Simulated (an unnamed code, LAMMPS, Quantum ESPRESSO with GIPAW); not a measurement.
# Melt-quench, DFT and GIPAW on a model aluminosilicate glass

Aim: build a small model, relax it by DFT, and compute the NMR parameters of every atom, sorted by its surroundings. The system is an aluminosilicate glass of 26 atoms, Si4Al4Sr2O16.

## 1. Melt and quench

A glass has no crystal structure to start from, so one is made by melting and cooling.

4 SiO2, 2 Al2O3 and 2 SrO are placed at random in a cube, melted at 3500 K and cooled at 20 K/ps under a pair potential with partial charges, then annealed from 600 K and put through a short minimisation. The parameters are a working set for making starting structures, not a validated force field for this composition.

glass.data

```
glass

26 atoms
4 atom types

0 7.1661 xlo xhi
0 7.1661 ylo yhi
0 7.1661 zlo zhi

Masses

1 28.085 # Si
2 26.982 # Al
3 87.620 # Sr
4 15.999 # O

Atoms # charge

1 1 2.4000 2.9604 1.0855 2.6064
2 1 2.4000 4.6787 5.9979 4.8963
3 1 2.4000 0.7674 5.2969 3.8067
4 1 2.4000 5.6671 1.8706 3.4782
5 2 1.8000 3.6663 3.3700 0.8886
6 2 1.8000 1.9294 2.8093 2.3337
7 2 1.8000 2.7816 0.0052 5.3446
8 2 1.8000 5.6981 1.7467 5.3823
9 3 1.2000 3.7952 5.9401 1.9643
10 3 1.2000 0.0611 4.0588 5.9465
11 4 -1.2000 5.7881 0.0418 6.4827
12 4 -1.2000 2.5023 5.0490 6.6226
13 4 -1.2000 1.3723 2.7202 5.7850
14 4 -1.2000 3.8357 2.9396 6.1133
15 4 -1.2000 6.2460 7.0713 1.4602
16 4 -1.2000 1.0675 6.7027 0.3518
17 4 -1.2000 6.3272 2.6430 0.5135
18 4 -1.2000 6.3898 6.6206 4.2793
19 4 -1.2000 0.9696 1.6829 0.6762
20 4 -1.2000 4.0303 0.6385 6.8470
21 4 -1.2000 3.8368 4.2464 4.6470
22 4 -1.2000 5.8744 5.4728 0.0734
23 4 -1.2000 6.7543 3.6305 3.7439
24 4 -1.2000 1.1398 0.8675 2.3490
25 4 -1.2000 4.0615 0.0039 3.5482
26 4 -1.2000 1.7796 1.6671 3.9183
```

in.glass

```
units metal
atom_style charge
boundary p p p
read_data glass.data
pair_style hybrid/overlay coul/dsf 0.25 8.0 pedone 5.5
pair_coeff * * coul/dsf
pair_coeff 1 1 pedone 0 1 1 20 # Si-Si
pair_coeff 1 2 pedone 0 1 1 20 # Si-Al
pair_coeff 1 3 pedone 0 1 1 20 # Si-Sr
pair_coeff 1 4 pedone 0.340554 2.0067 2.1 1 # Si-O
pair_coeff 2 2 pedone 0 1 1 20 # Al-Al
pair_coeff 2 3 pedone 0 1 1 20 # Al-Sr
pair_coeff 2 4 pedone 0.361581 1.900442 2.164818 0.9 # Al-O
pair_coeff 3 3 pedone 0 1 1 20 # Sr-Sr
pair_coeff 3 4 pedone 0.019623 1.886 3.32833 3 # Sr-O
pair_coeff 4 4 pedone 0.042395 1.379316 3.618701 22 # O-O
neigh_modify every 1 delay 0 check yes one 4000
minimize 1e-6 1e-6 300 3000
reset_timestep 0
timestep 0.001
velocity all create 3500 150 mom yes rot yes
thermo_style custom step temp pe press vol density
thermo 5000
fix 1 all nvt temp 3500 3500 0.1
run 20000
unfix 1
timestep 0.002
thermo 6666
dump 1 all custom 16000 quench.dump id type xs ys zs
dump_modify 1 sort id
fix 2 all nvt temp 3500 300 0.1
run 80000
unfix 2
undump 1
thermo 2500
fix 3 all npt temp 600 300 0.1 iso 1.0 1.0 1.0
run 15000
unfix 3
fix 4 all box/relax iso 0.0
minimize 1e-10 1e-8 2000 20000
write_dump all custom final.dump id type xs ys zs modify sort id
```

The run is started by

```sh
$ lmp -in in.glass -log none -nocite
```

Numbers of over 12 decimals in the logs are rounded to 6 here.

The log of the run:

```text
LAMMPS
  orthogonal box = (0 0 0) to (7.1661 7.1661 7.1661)
  26 atoms
   Step          Temp          E_pair         E_mol          TotEng         Press
         0   0             -179.30846      0             -179.30846      206172.31
        70   0             -372.59506      0             -372.59506     -51479.597
Minimization stats:
  Stopping criterion = linesearch alpha is zero
  Energy initial, next-to-last, final =
     -179.308455605327  -372.595064875766  -372.595064875766
   Step          Temp          PotEng         Press          Volume        Density
         0   3500          -372.59506     -18651.69       368.00066      2.9397443
      5000   3506.3045     -364.81704     -5323.8192      368.00066      2.9397443
     10000   3010.9966     -364.34356     -55607.774      368.00066      2.9397443
     15000   2944.7554     -359.11594     -12550.425      368.00066      2.9397443
     20000   4335.9688     -363.67841     -18155.64       368.00066      2.9397443
   Step          Temp          PotEng         Press          Volume        Density
     20000   4335.9688     -363.67841     -18155.64       368.00066      2.9397443
     26664   3841.8931     -362.82883      23055.196      368.00066      2.9397443
     33330   3111.5349     -363.58546     -1463.5981      368.00066      2.9397443
     39996   1768.0835     -364.80521     -19702.038      368.00066      2.9397443
     46662   2064.7259     -367.48882     -25649.479      368.00066      2.9397443
     53328   1492.0414     -370.6859      -26509.828      368.00066      2.9397443
     59994   2034.2741     -370.28887     -3736.2083      368.00066      2.9397443
     66660   1514.503      -369.51155     -54035.148      368.00066      2.9397443
     73326   1482.8985     -371.06082     -6373.2977      368.00066      2.9397443
     79992   1128.321      -373.2488      -54376.89       368.00066      2.9397443
     86658   706.95355     -373.48946     -72245.231      368.00066      2.9397443
     93324   874.13409     -375.08004     -52736.63       368.00066      2.9397443
     99990   271.4956      -375.33972     -52865.208      368.00066      2.9397443
    100000   305.39129     -375.39826     -49801.173      368.00066      2.9397443
   Step          Temp          PotEng         Press          Volume        Density
    100000   305.39129     -375.39826     -49801.173      368.00066      2.9397443
    102500   656.55959     -374.71084      28163.768      339.12987      3.1900104
    105000   451.26708     -375.87696      23285.174      337.62515      3.2042276
    107500   366.48346     -375.29365     -8786.0154      343.15172      3.1526225
    110000   427.6888      -375.56974     -24824.229      342.8524       3.1553748
    112500   249.22458     -375.34895     -40402.187      351.95099      3.0738025
    115000   275.06396     -376.04041      9942.6076      338.37947      3.1970847
WARNING: Energy due to 1 extra global DOFs will be included in minimizer energies
   Step          Temp          PotEng         Press          Volume        Density
    115000   275.06396     -376.04041      9942.6076      338.37947      3.1970847
    115012   275.06396     -376.04658      7547.7741      338.87863      3.1923754
Minimization stats:
  Stopping criterion = linesearch alpha is zero
  Energy initial, next-to-last, final =
     -376.040413473182  -376.046581073429  -376.046581073429
```

## 2. DFT relaxation

Shieldings move by ppm for hundredths of an ångström, so the atoms must first be relaxed by DFT. Cell and atoms are free.

This step: DFT, PBE, plane waves, PAW, scalar-relativistic, relaxation; PAW set soft_1 (unnamed code).

input.yaml

```yaml
crystal:
  lattice:
    - [6.9718504511, 0.0, 0.0]
    - [0.0, 6.9718504511, 0.0]
    - [0.0, 0.0, 6.9718504511]
  atoms:
    - { symbol: Si, position: [0.703188, 0.725983, 0.872449] }
    - { symbol: Si, position: [0.679778, 0.587282, 0.433569] }
    - { symbol: Si, position: [0.278559, 0.048139, 0.606745] }
    - { symbol: Si, position: [0.703158, 0.150709, 0.53471] }
    - { symbol: Al, position: [0.970335, 0.473927, 0.139234] }
    - { symbol: Al, position: [0.348816, 0.725454, 0.134785] }
    - { symbol: Al, position: [0.986016, 0.107118, 0.895085] }
    - { symbol: Al, position: [0.031879, 0.048543, 0.277552] }
    - { symbol: Sr, position: [0.477251, 0.194523, 0.069359] }
    - { symbol: Sr, position: [0.127645, 0.511891, 0.647908] }
    - { symbol: O, position: [0.198399, 0.915129, 0.169078] }
    - { symbol: O, position: [0.702272, 0.674065, 0.642035] }
    - { symbol: O, position: [0.503474, 0.059368, 0.594146] }
    - { symbol: O, position: [0.501158, 0.790097, 0.949747] }
    - { symbol: O, position: [0.851203, 0.895087, 0.921144] }
    - { symbol: O, position: [0.644544, 0.352248, 0.423622] }
    - { symbol: O, position: [0.203286, 0.538087, 0.061357] }
    - { symbol: O, position: [0.891982, 0.576499, 0.349918] }
    - { symbol: O, position: [0.811205, 0.037559, 0.374806] }
    - { symbol: O, position: [0.770537, 0.534888, 0.980847] }
    - { symbol: O, position: [0.842142, 0.212785, 0.710068] }
    - { symbol: O, position: [0.210467, 0.147911, 0.809353] }
    - { symbol: O, position: [0.965205, 0.233927, 0.106358] }
    - { symbol: O, position: [0.196527, 0.186426, 0.430634] }
    - { symbol: O, position: [0.189058, 0.853937, 0.580298] }
    - { symbol: O, position: [0.506058, 0.677849, 0.315131] }
  symmetry: { detect: false }
kpoints:
  mp_grid: { grid: [2, 2, 2] }
scf:
  occupations: { method: fermi_dirac, width: 0.05 }
hamiltonian:
  xc: pbe
  pseudopotentials: { kind: paw, paw: { folder: soft_1 } }
output:
  forces: true
  stress: true
relax:
  f_tol: 0.04
  max_steps: 160
  escape_saddle: false
  cell: { stress_tol: 0.4, fix: [] }
```

The run is started by

```sh
$ dft run input.yaml --threads 4 --pin off --max-ram 14336MiB --backend cpu --events-out ev --progress --plain --runs-dir out
```

The log of the run:

```text
Engine: dft, aarch64-unknown-linux-gnu
Pseudopotentials: kind: paw
Pseudopotential: Si, paw, valence charge 4, recommended cutoff 420 eV (normal), soft_1/Si.paw
Pseudopotential: Al, paw, valence charge 3, recommended cutoff 420 eV (normal), soft_1/Al.paw
Pseudopotential: Sr, paw, valence charge 10, recommended cutoff 420 eV (normal), soft_1/Sr.paw
Pseudopotential: O, paw, valence charge 6, recommended cutoff 420 eV (normal), soft_1/O.paw
Functional definition: PBE
  parameter kappa = 0.804
  parameter beta = 0.066725
  exchange = pbe_x(kappa = kappa, mu = beta*pi^2/3)
  correlation = pbe_c(beta = beta)
Crystal: 26 atoms, lattice volume = 338.879 Å³
Basis set: ecut = 420 eV, 6619 PW (Γ), exchange–correlation on 96×96×96 points (8 copies of the dense FFT grid, shifted against one another)
Bands: 98, of which v1, the nominal top of the filled ones, is band 72 counted from 1 (71 counted from 0)
Symmetry: 1 space group operations
k-points: 8
Non-local potential: Si, projectors of the file, l = 0: 2, l = 1: 2, l = 2: 1
Non-local potential: Al, projectors of the file, l = 0: 2, l = 1: 2, l = 2: 1
Non-local potential: Sr, projectors of the file, l = 0: 3, l = 1: 2, l = 2: 2
Non-local potential: O, projectors of the file, l = 0: 2, l = 1: 2, l = 2: 1
PAW form: soft (Blöchl's): semilocal exchange-correlation on the pseudo side does not see the compensation charge
PAW one-centre angular grid: Si, 110 points (default); XC on 64 Gauss nodes
PAW one-centre angular grid: Al, 110 points (default); XC on 64 Gauss nodes
PAW one-centre angular grid: Sr, 110 points (default); XC on 64 Gauss nodes
PAW one-centre angular grid: O, 110 points (default); XC on 64 Gauss nodes
Initial density: superposition of atomic densities (chi_scale 0.1, normalization cell, long waves kept (reshape's long-wave potential 0.25 eV rms))
Initial wavefunctions: pseudopotential atomic-orbital guess
Functional: x = pbe(κ = 0.804, μ = 0.219515), c = pbe(β = 0.066725)
SCF iter   1: F=—  HF=-20905.017967 eV  |F-HF|=—  |Δ(HF+E_count)|=         —  Δρ=1.06e-1  dr2=3.99e1  ethr=3.10e-3  ⟨swp⟩=8.4  Hψ=4332  notcnv=0  defer=58
preconditioner: auto → Resta (q_TF=auto, 2.366 Å⁻¹)  ε∞=3.3  [insulator: Δε(μ)=4.363 eV  Ē_g=15.702 eV  σ=0.050 eV  W_gap=1.00  n_scr=80 (ndim 8)  ℏωp=23.9 eV  f_vac=0.000  D(μ)=0.00/eV (n_scr^D=0)  ε∞_Penn≈3.3]
SCF iter   2: F=—  HF=-20894.844405 eV  |F-HF|=—  |Δ(HF+E_count)|=    1.02e1  Δρ=4.22e-2  dr2=4.97e0  ethr=3.10e-3  ⟨swp⟩=3.0  Hψ=1570  notcnv=0  defer=155
SCF iter   3: F=—  HF=-20893.805074 eV  |F-HF|=—  |Δ(HF+E_count)|=    1.04e0  Δρ=1.91e-2  dr2=1.47e0  ethr=3.10e-3  ⟨swp⟩=3.0  Hψ=989  notcnv=0  defer=161
SCF iter   4: F=—  HF=-20893.587308 eV  |F-HF|=—  |Δ(HF+E_count)|=   2.18e-1  Δρ=5.84e-3  dr2=9.28e-2  ethr=1.02e-3  ⟨swp⟩=4.0  Hψ=1308  notcnv=0  defer=161
SCF iter   5: F=—  HF=-20893.598459 eV  |F-HF|=—  |Δ(HF+E_count)|=   1.12e-2  Δρ=3.29e-3  dr2=3.05e-2  ethr=6.45e-5  ⟨swp⟩=2.8  Hψ=1419  notcnv=0  defer=158
SCF iter   6: F=—  HF=-20893.599582 eV  |F-HF|=—  |Δ(HF+E_count)|=   1.12e-3  Δρ=7.93e-4  dr2=2.36e-3  ethr=2.12e-5  ⟨swp⟩=2.0  Hψ=1129  notcnv=0  defer=158
SCF iter   7: F=—  HF=-20893.601132 eV  |F-HF|=—  |Δ(HF+E_count)|=   1.55e-3  Δρ=4.83e-4  dr2=6.78e-4  ethr=1.64e-6  ⟨swp⟩=2.0  Hψ=1199  notcnv=0  defer=158
SCF iter   8: F=—  HF=-20893.601307 eV  |F-HF|=—  |Δ(HF+E_count)|=   1.75e-4  Δρ=9.24e-5  dr2=3.62e-5  ethr=4.71e-7  ⟨swp⟩=2.0  Hψ=1192  notcnv=0  defer=158
SCF iter   9: F=—  HF=-20893.601498 eV  |F-HF|=—  |Δ(HF+E_count)|=   1.91e-4  Δρ=4.00e-5  dr2=6.47e-6  ethr=2.51e-8  ⟨swp⟩=2.0  Hψ=1159  notcnv=0  defer=158
SCF iter  10: F=—  HF=-20893.601505 eV  |F-HF|=—  |Δ(HF+E_count)|=   7.65e-6  Δρ=3.38e-5  dr2=3.10e-6  ethr=4.49e-9  ⟨swp⟩=2.0  Hψ=1186  notcnv=0  defer=158
[...]
SCF converged after 5 iterations
Free energy (F): -20896.257799 eV
Harris-Foulkes:  -20896.257799 eV  (|F-HF|=3.66e-9)
Internal energy: -20896.257799 eV  (E = F + TS)
E sigma→0 (E₀):  -20896.257799 eV
Fermi energy:    6.585474 eV
--- Per-component energies (eV) ---
  E_band       = -503.494317
  E_kinetic    = 3483.414924
  E_local      = -8472.862668  (includes V_loc(G=0)·N_el)
  E_nonlocal   = 1429.404070
  E_hartree    = 2985.265118
  E_xc         = -1888.877889
  E_vxc        = -2101.692457  (∫ρ·V_xc dr)
  E_paw        = -11919.175227  (= ΣΔE_a)
  E_vpaw       = -812.301377  (= ΣTr[D̂ρ^β])
  E_aug_tail   = 0.012784  (compensation charges beyond the density's cutoff)
  E_ewald      = -6513.438911
  E_smearing   = -0.000000  (= −TS)
  E_closure    = -0.000000  (closes the sum)
  Σ components = -20896.257799   (vs F -20896.257799, Δ=0.00e0)
--- Forces (eV/Å), atoms counted from 1 ---
  atom   1  Si    -0.00458746     0.00556116    -0.00450782
  atom   2  Si    -0.00306087     0.00229951    -0.00060035
  atom   3  Si    -0.01299242    -0.00439968    -0.00113854
  atom   4  Si    -0.00326529    -0.00275084    -0.00016934
  atom   5  Al    -0.00368476    -0.00068187    -0.00095236
  atom   6  Al     0.00614893     0.00816015    -0.00015827
  atom   7  Al     0.01892973    -0.00322668    -0.00497540
  atom   8  Al     0.01392954    -0.00944056     0.00685970
  atom   9  Sr    -0.00946772    -0.01172204    -0.00510150
  atom  10  Sr    -0.00604411     0.00291167    -0.00253481
  atom  11  O     -0.00229960     0.00493372    -0.00491112
  atom  12  O     -0.00279122     0.00176241     0.00261245
  atom  13  O      0.00277323    -0.00022306     0.00302043
  atom  14  O      0.00250061    -0.00725860    -0.00119814
[...]
atom  22  O      0.00799029     0.01257922     0.00443296
  atom  23  O     -0.00620744     0.00655980    -0.00086673
  atom  24  O      0.00074979     0.00564547     0.00110951
  atom  25  O     -0.00350337    -0.00375522     0.00176901
  atom  26  O     -0.00210387    -0.00319708     0.00021353
  max |Σ_I F_I| component: 1.95e-5 eV/Å
--- Stress (GPa, compression-positive) ---
        0.029085      -0.075667      -0.173071
       -0.075675       0.078265      -0.028656
       -0.173072      -0.028648       0.198318
  P = ⅓ Tr σ = 0.1019 GPa (1.019 kbar)
--- Relaxed structure (13 steps of the walk, 12 accepted, 1 SCFs on fresh bases) ---
  F+E_penalty+E_count = -20896.25779932 eV   max|allowed force component| = 1.893e-2 eV/Å   (the final SCF, on the basis selected at the relaxed cell)
  cell:  # Å, volume = 340.9152 Å³
    - [6.875546, -0.121670, -0.225086]
    - [-0.121670, 6.984053, -0.045093]
    - [-0.225086, -0.045093, 7.109468]
  atoms:
    - { symbol: Si, position: [0.693269, 0.707395, 0.859658] }
    - { symbol: Si, position: [0.682286, 0.567642, 0.418045] }
    - { symbol: Si, position: [0.293495, 0.075322, 0.619154] }
    - { symbol: Si, position: [0.721306, 0.149449, 0.541380] }
    - { symbol: Al, position: [0.952294, 0.467342, 0.122770] }
    - { symbol: Al, position: [0.342000, 0.738082, 0.109577] }
    - { symbol: Al, position: [0.988860, 0.092549, 0.896733] }
    - { symbol: Al, position: [0.058560, 0.036624, 0.325571] }
    - { symbol: Sr, position: [0.403379, 0.266805, 0.130103] }
    - { symbol: Sr, position: [0.120916, 0.555616, 0.653217] }
    - { symbol: O, position: [0.224235, 0.944381, 0.166401] }
    - { symbol: O, position: [0.702495, 0.645130, 0.634522] }
    - { symbol: O, position: [0.528288, 0.050855, 0.627356] }
    - { symbol: O, position: [0.474817, 0.766503, 0.905274] }
    - { symbol: O, position: [0.869284, 0.867180, 0.898565] }
    - { symbol: O, position: [0.631224, 0.332844, 0.420286] }
    - { symbol: O, position: [0.177231, 0.544542, 0.038083] }
    - { symbol: O, position: [0.904363, 0.575064, 0.343486] }
    - { symbol: O, position: [0.814399, 0.00979087, 0.392351] }
    - { symbol: O, position: [0.743291, 0.512855, 0.977734] }
    - { symbol: O, position: [0.871985, 0.229334, 0.712205] }
    - { symbol: O, position: [0.234347, 0.149521, 0.827043] }
    - { symbol: O, position: [0.980460, 0.213544, 0.120495] }
    - { symbol: O, position: [0.216837, 0.231065, 0.455125] }
    - { symbol: O, position: [0.165620, 0.886690, 0.543245] }
    - { symbol: O, position: [0.498899, 0.643307, 0.291558] }
```

Elapsed: 98 s, on 4 threads of Arm Neoverse N1, shared host; peak memory 1 GiB; 6.2 min of CPU time.

Step by step:

| step | energy less that of the first step (eV) | largest force component (eV/Å) | pressure (GPa) | volume (Å³) |
| --- | --- | --- | --- | --- |
| 1 | 0.0000 | 4.6148 | 8.45 | 338.88 |
| 2 | -1.3795 | 1.9788 | 4.90 | 342.06 |
| 3 | -2.1337 | 0.8385 | 0.00 | 347.95 |
| 4 | -2.2803 | 0.3498 | -0.05 | 348.13 |
| 5 | -2.4296 | 0.4970 | 0.39 | 342.95 |
| 6 | -2.4722 | 0.4595 | -0.16 | 344.57 |
| 7 | -2.5683 | 0.7457 | 0.42 | 341.47 |
| 8 | -2.5927 | 0.5463 | -0.27 | 343.82 |
| 9 | -2.6209 | 0.1651 | -0.02 | 341.76 |
| 10 | -2.6212 | 0.1106 | -0.07 | 340.17 |
| 11 | -2.6280 | 0.1152 | 0.05 | 341.20 |
| 12 | -2.6307 | 0.0819 | 0.00 | 341.16 |
| 13 | -2.6320 | 0.0192 | -0.01 | 340.92 |
| 14* | -2.6563 | 0.0189 | 0.10 | 340.92 |

Relaxation steps marked * repeat the geometry before them on a plane-wave basis chosen anew for their cell, so energy and pressure can jump there. Relaxation step 10 was tried and not accepted.

```csv
cell as run,before,after,change
a (Å),6.972,6.880,-1.3 %
b (Å),6.972,6.985,+0.2 %
c (Å),6.972,7.113,+2.0 %
α (°),90.00,90.70,+0.8 %
β (°),90.00,93.68,+4.1 %
γ (°),90.00,92.00,+2.2 %
volume (Å³/atom),13.03,13.11,+0.6 %
```

The atoms that moved most (Å, as changes of fractional coordinates times the final cell):

```
atom      dx      dy      dz  length
 Sr9  -0.530   0.511   0.445   0.861
 Al8   0.174  -0.089   0.336   0.389
 O14  -0.168  -0.160  -0.309   0.386
 O25  -0.157   0.233  -0.260   0.383
 O24   0.129   0.308   0.168   0.374
Sr10  -0.053   0.306   0.037   0.313
 O26  -0.040  -0.239  -0.164   0.293
 O13   0.164  -0.064   0.231   0.290
```

The relaxed structure:

```cif
data_structure
_symmetry_space_group_name_H-M 'P 1'
_symmetry_Int_Tables_number 1
_cell_length_a 6.8803
_cell_length_b 6.9853
_cell_length_c 7.1132
_cell_angle_alpha 90.701
_cell_angle_beta 93.681
_cell_angle_gamma 91.999
_cell_volume 340.92
loop_
_atom_site_label
_atom_site_type_symbol
_atom_site_fract_x
_atom_site_fract_y
_atom_site_fract_z
_atom_site_occupancy
Si1 Si 0.69327 0.70740 0.85966 1
Si2 Si 0.68229 0.56764 0.41805 1
Si3 Si 0.29349 0.07532 0.61915 1
Si4 Si 0.72131 0.14945 0.54138 1
Al5 Al 0.95229 0.46734 0.12277 1
Al6 Al 0.34200 0.73808 0.10958 1
Al7 Al 0.98886 0.09255 0.89673 1
Al8 Al 0.05856 0.03662 0.32557 1
Sr9 Sr 0.40338 0.26681 0.13010 1
Sr10 Sr 0.12092 0.55562 0.65322 1
O11 O 0.22423 0.94438 0.16640 1
O12 O 0.70249 0.64513 0.63452 1
O13 O 0.52829 0.05086 0.62736 1
O14 O 0.47482 0.76650 0.90527 1
O15 O 0.86928 0.86718 0.89857 1
O16 O 0.63122 0.33284 0.42029 1
O17 O 0.17723 0.54454 0.03808 1
O18 O 0.90436 0.57506 0.34349 1
O19 O 0.81440 0.00979 0.39235 1
O20 O 0.74329 0.51285 0.97773 1
O21 O 0.87199 0.22933 0.71221 1
O22 O 0.23435 0.14952 0.82704 1
O23 O 0.98046 0.21354 0.12049 1
O24 O 0.21684 0.23106 0.45512 1
O25 O 0.16562 0.88669 0.54324 1
O26 O 0.49890 0.64331 0.29156 1
```

[end of part 1 of 3]

[Banner, clock, file and message-heading lines were taken out of the pw.x and gipaw.x logs.]

[Logs are printed without paths, hosts, clocks, repeated set-up lines and the standing remarks that a program may print on its own settings, such as how far it seeks lower states.]

[Hosts, paths, dates, database ids (printed as entryN), source tags and the programs' standing remarks are cut or masked in the printed files.]

[Where a shifted k mesh is named, it is that of the shielding runs; field gradients and relaxations by the unnamed code can have run on the unshifted mesh.]

[This study's Quantum ESPRESSO runs used a patched development version (8.0dev).]
